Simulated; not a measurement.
# 1T-MgBr2 antidot lattice, bare edges (29 atoms): support functions against a reference, part 3 of 3

Wanted: errors and times of a linear-scaling basis for 1T-MgBr2 antidot lattice, bare edges (29 atoms). A setting counts as converged where the r.m.s. difference of forces stays under 1 % of the r.m.s. force.

Kohn-Sham DFT, PBE, PAW (set soft_2), plane waves.

The cell: 11 Mg and 18 Br. Beside vacuum, support functions can miss their usual error bounds without a warning. The main run has no spin polarisation. The Brillouin zone is sampled at Γ only, in a cell whose shortest periodic width is 11 Å.

So far. Step 9 (A run with a doubtful setting): The change made on purpose: total_charge = 0.5. Step 10 (Another setting: basis.ecutwfc = "29.4 Ry"): Forces differ from the reference by 0.061 meV/Å r.m.s., 0.033 % of their size, well within a tolerance of 1 %; the energy by +0.10 meV/atom.

### Step 12. What the reference run shows (continued)

Valence density in the ab plane at fractional z = 0.499, with atoms of Mg within 0.2 Å of it. It is the smooth field of the valence electrons, not physical close to the nuclei.

Values in e/Å³, 13 rows by 16 columns, each cell a mean:
```
 4  0  0  0  1  6  1  0  0  0  4  2  0  0  0  2
 0  0  0  0  0  0  0  0  0  0  0  0  0  0  0  0
 0  0  3  1  0  0  0  2  3  0  0  0  0  3  0  0
 0  0  9  3  0  0  0  4  7  0  0  0  1 10  1  0
 0  0  0  0  0  0  0  0  0  0  0  0  0  0  0  0
 1  0  0  0  0  0  0  0  0  0  1  0  0  0  0  0
11  0  0  0  0  0  0  0  0  0 11  5  0  0  0  5
 0  0  0  0  0  0  0  0  0  0  0  0  0  0  0  0
 0  0  0  0  0  0  0  0  0  0  0  0  0  0  0  0
 0  0 11  4  0  0  0  4 10  0  0  0  1 12  1  0
 0  0  1  0  0  0  0  0  1  0  0  0  0  1  0  0
 0  0  0  0  0  0  0  0  0  0  0  0  0  0  0  0
 7  0  0  0  1  8  1  0  0  0  7  3  0  0  0  3
```
Columns run along a (11.5 Å), rows up along b (13.2 Å). Atoms in or near the plane, at fractional coordinates: Mg at (0.00, 0.00), Mg at (0.16, 0.25), Mg at (0.00, 0.50), Mg at (0.16, 0.75), Mg at (0.33, 0.00), Mg at (0.50, 0.25), Mg at (0.50, 0.75), Mg at (0.67, 0.00), Mg at (0.83, 0.25), Mg at (0.67, 0.50), Mg at (0.83, 0.75).

Electrostatic potential energy in the ab plane at fractional z = 0.499, with atoms of Mg within 0.2 Å of it. With pseudopotentials it is smooth inside the atoms' cores, unlike the true potential.

Ten even steps from '0' (-69 eV) to '9' (4 eV), each cell a mean:
```
14789999851158999987412689999862
78899999987789999998878899999988
99999999999999999999999999999999
99999999999999999999999999999999
99987678999998866789999987668899
99862016899998500278999974004899
99873137899998632579999985125899
99988788999999888899999998778999
99999999999999999999999999999999
99999999999999999999999999999999
67899999999999999998766899999986
02789999999999999987201689999861
14789999999999999987413689999862
78899999999999999998878899999988
99999999999999999999999999999999
99999999999999999999999999999999
99987568999999866789999987667899
99861016899998610278999974004899
99873137899998631478999985115899
99988888999999888889999998778999
99999999999999999999999999999999
99999999999999999999999999999999
67899999886788999998766899999986
02789999740048999987201689999851
```
Columns run along a (11.5 Å; values clipped at the 3rd and 97th percentile), rows up along b (13.2 Å). Atoms in or near the plane, at fractional coordinates: Mg at (0.00, 0.00), Mg at (0.16, 0.25), Mg at (0.00, 0.50), Mg at (0.16, 0.75), Mg at (0.33, 0.00), Mg at (0.50, 0.25), Mg at (0.50, 0.75), Mg at (0.67, 0.00), Mg at (0.83, 0.25), Mg at (0.67, 0.50), Mg at (0.83, 0.75).

Mean intrinsic-atomic-orbital charges: Br -0.73, Mg +1.20 e. Within 0.4 eV of the Fermi level the largest share is Mg s (73 % of the projected weight). The potential stands 3.44 eV above the Fermi level over the upper face and 3.44 eV under the lower one, a reading of the work function, with no dipole correction.

### Step 13. Distances and neighbours

These statistics describe the geometry on which the runs were made.

Normalised to the volume that the atoms fill. g(r), total and by pair (bins of 0.1 Å):

```tsv
r (Å)	total	Br-Br	Br-Mg	Mg-Mg
2.55	0.00	0.00	0.00	0.00
2.65	10.30	0.00	21.80	0.00
2.75	0.78	0.00	1.66	0.00
2.85	0.00	0.00	0.00	0.00
2.95	0.00	0.00	0.00	0.00
3.05	0.00	0.00	0.00	0.00
3.15	0.00	0.00	0.00	0.00
3.25	0.00	0.00	0.00	0.00
3.35	0.00	0.00	0.00	0.00
3.45	0.00	0.00	0.00	0.00
3.55	0.00	0.00	0.00	0.00
3.65	0.43	1.12	0.00	0.00
3.75	3.41	7.00	0.00	4.98
3.85	5.83	9.25	0.00	15.80
3.95	0.00	0.00	0.00	0.00
4.05	0.00	0.00	0.00	0.00
4.15	0.00	0.00	0.00	0.00
4.25	0.00	0.00	0.00	0.00
4.35	0.00	0.00	0.00	0.00
4.45	0.00	0.00	0.00	0.00
4.55	0.00	0.00	0.00	0.00
4.65	3.08	0.00	6.54	0.00
4.75	0.13	0.00	0.28	0.00
4.85	0.00	0.00	0.00	0.00
4.95	0.00	0.00	0.00	0.00
5.05	0.00	0.00	0.00	0.00
5.15	0.00	0.00	0.00	0.00
5.25	0.00	0.00	0.00	0.00
5.35	1.02	2.64	0.00	0.00
5.45	0.05	0.13	0.00	0.00
5.55	0.00	0.00	0.00	0.00
5.65	0.00	0.00	0.00	0.00
5.75	0.00	0.00	0.00	0.00
5.85	0.00	0.00	0.00	0.00
5.95	0.73	0.00	1.55	0.00
6.05	3.11	0.00	6.60	0.00
6.15	0.00	0.00	0.00	0.00
6.25	0.00	0.00	0.00	0.00
6.35	0.00	0.00	0.00	0.00
6.45	0.00	0.00	0.00	0.00
6.55	1.78	3.85	0.00	2.10
6.65	1.62	2.40	0.00	4.82
6.75	0.00	0.00	0.00	0.00
6.85	0.00	0.00	0.00	0.00
```

Bonds by pair of elements; cutoffs follow the first minimum of g(r), held within bounds set by covalent radii, and pairs that aren't listed don't count as bonded:

```tsv
pair A-B	cutoff (Å)	bonds	mean length (Å)	spread (Å)	shortest (Å)	B about A	A about B
Br-Mg	3.12	54	2.67	0.024	2.62	3	4.91
```

How many atoms have how many bonded neighbours:

```tsv
element	mean	3	4	6
Br	3	18	0	0
Mg	4.91	0	6	5
```

First main peaks of g(r), for some of the pairs, lie near 3.78 Å (Br-Br), 2.66 Å (Br-Mg) and 3.82 Å (Mg-Mg). By these cutoffs all Br atoms have 3 and 55 % of Mg atoms have 4 bonded neighbours.

A closer look about Mg8, which bears the longest force: 10 atoms, nearest first, numbered in the order of the input, with positions taken from that point.

```tsv
atom	x	y	z	distance (Å)	bonds	intrinsic-atomic-orbital charge (e)	Fx	Fy	Fz (eV/Å)
Mg8	0.00	0.00	0.00	0.00	4	0.95	0.472	-0.303	0.084
Br10	-1.87	1.09	-1.48	2.62	3	-0.74	-0.151	-0.009	-0.291
Br7	-1.89	-1.10	1.52	2.66	3	-0.72	-0.112	-0.149	0.339
Br9	0.03	2.21	1.53	2.69	3	-0.74	-0.037	-0.051	0.175
Br17	1.96	1.12	-1.48	2.70	3	-0.75	-0.112	0.103	-0.523
Mg6	-1.86	-3.30	0.01	3.79	4	1.11	0.201	0.029	0.064
Mg11	1.93	3.27	0.03	3.80	6	1.41	-0.053	0.299	-0.037
Mg27	-3.80	-0.01	0.02	3.80	6	1.41	0.010	0.169	0.093
Mg1	-1.87	3.31	0.01	3.80	6	1.40	-0.017	0.041	-0.003
Mg15	3.83	0.04	0.02	3.83	4	0.99	-0.321	-0.337	0.092
```

The column of bonds counts only the pairs Br-Mg within 3.12 Å; other neighbours, such as metal atoms beside each other in a compound, aren't counted, and periodic images can show an atom twice.

### Step 14. Outcome

```
free energy per atom                          : -2458.3921 eV/atom
r.m.s. force component                        : 0.184 eV/Å
potential in mid-vacuum, over the Fermi level : 3.44 eV
wall time of the 9 DFT runs                   : 4.4 min
```

Against plane waves at 420 eV, the forces differ by 0.35 meV/Å (0.19 %) with support functions medium. At 29 atoms the fastest of the runs at a preset level, support functions low, takes roughly 3.2 times the time of plane waves (whose run also made extra analyses, so the like-for-like ratio is larger), in 12 SCF cycles against 20. Differences between support functions and plane waves include what basis error the plane-wave run still has. As the typed spacing goes from 0.263 to 0.411 Å, the force difference goes from 0.64 to 81 meV/Å, and the time from 43 s to 25 s.

2 levels are partly filled by over 2 % (at Γ alone), and the list of levels jumps by 3.1 eV between -3.92 and -0.84 eV: the Fermi level sits among few, sparse states, as at a band edge, among defect levels or in a metal whose levels bunch into shells on a coarse mesh. The potential stands 3.44 eV above the Fermi level over the upper face and 3.44 eV under the lower one, a reading of the work function, with no dipole correction. With the cutoffs above, all Br atoms have 3 and 55 % of Mg atoms have 4 bonded neighbours.

What to keep in mind: The geometry was built by rule, was displaced at random and isn't relaxed at this level: its force components are 0.18 eV/Å r.m.s.

Measured cost of this study's runs, whether or not they are used above (Mg11Br18, 29 atoms, k-mesh 1×1×1), all on 4 threads of Arm Neoverse V2, shared host:

| run | level | charge | cutoff | runs | wall time |
| --- | --- | --- | --- | --- | --- |
| SCF and DOS | PBE | 0 | 420 eV | 1 | 13 s |
| SCF | PBE, medium-accuracy support functions | 0 | 420 eV | 2 | 43 to 55 s each |
| SCF | PBE, low-accuracy support functions | 0 | 420 eV | 1 | 44 s |
| SCF (altered settings) | PBE, medium-accuracy support functions | 0 | 420 eV | 3 | 25 to 35 s each |
| SCF (altered settings) | PBE | +0.5 | 420 eV | 1 | 13 s |
| SCF and DOS | PBE | 0 | 400 eV | 1 | 11 s |

[Logs are printed without paths, hosts, clocks, repeated set-up lines and the standing remarks that a program may print on its own settings, such as how far it seeks lower states.]

[Hosts, paths, dates, database ids (printed as entryN), source tags and the programs' standing remarks are cut or masked in the printed files.]
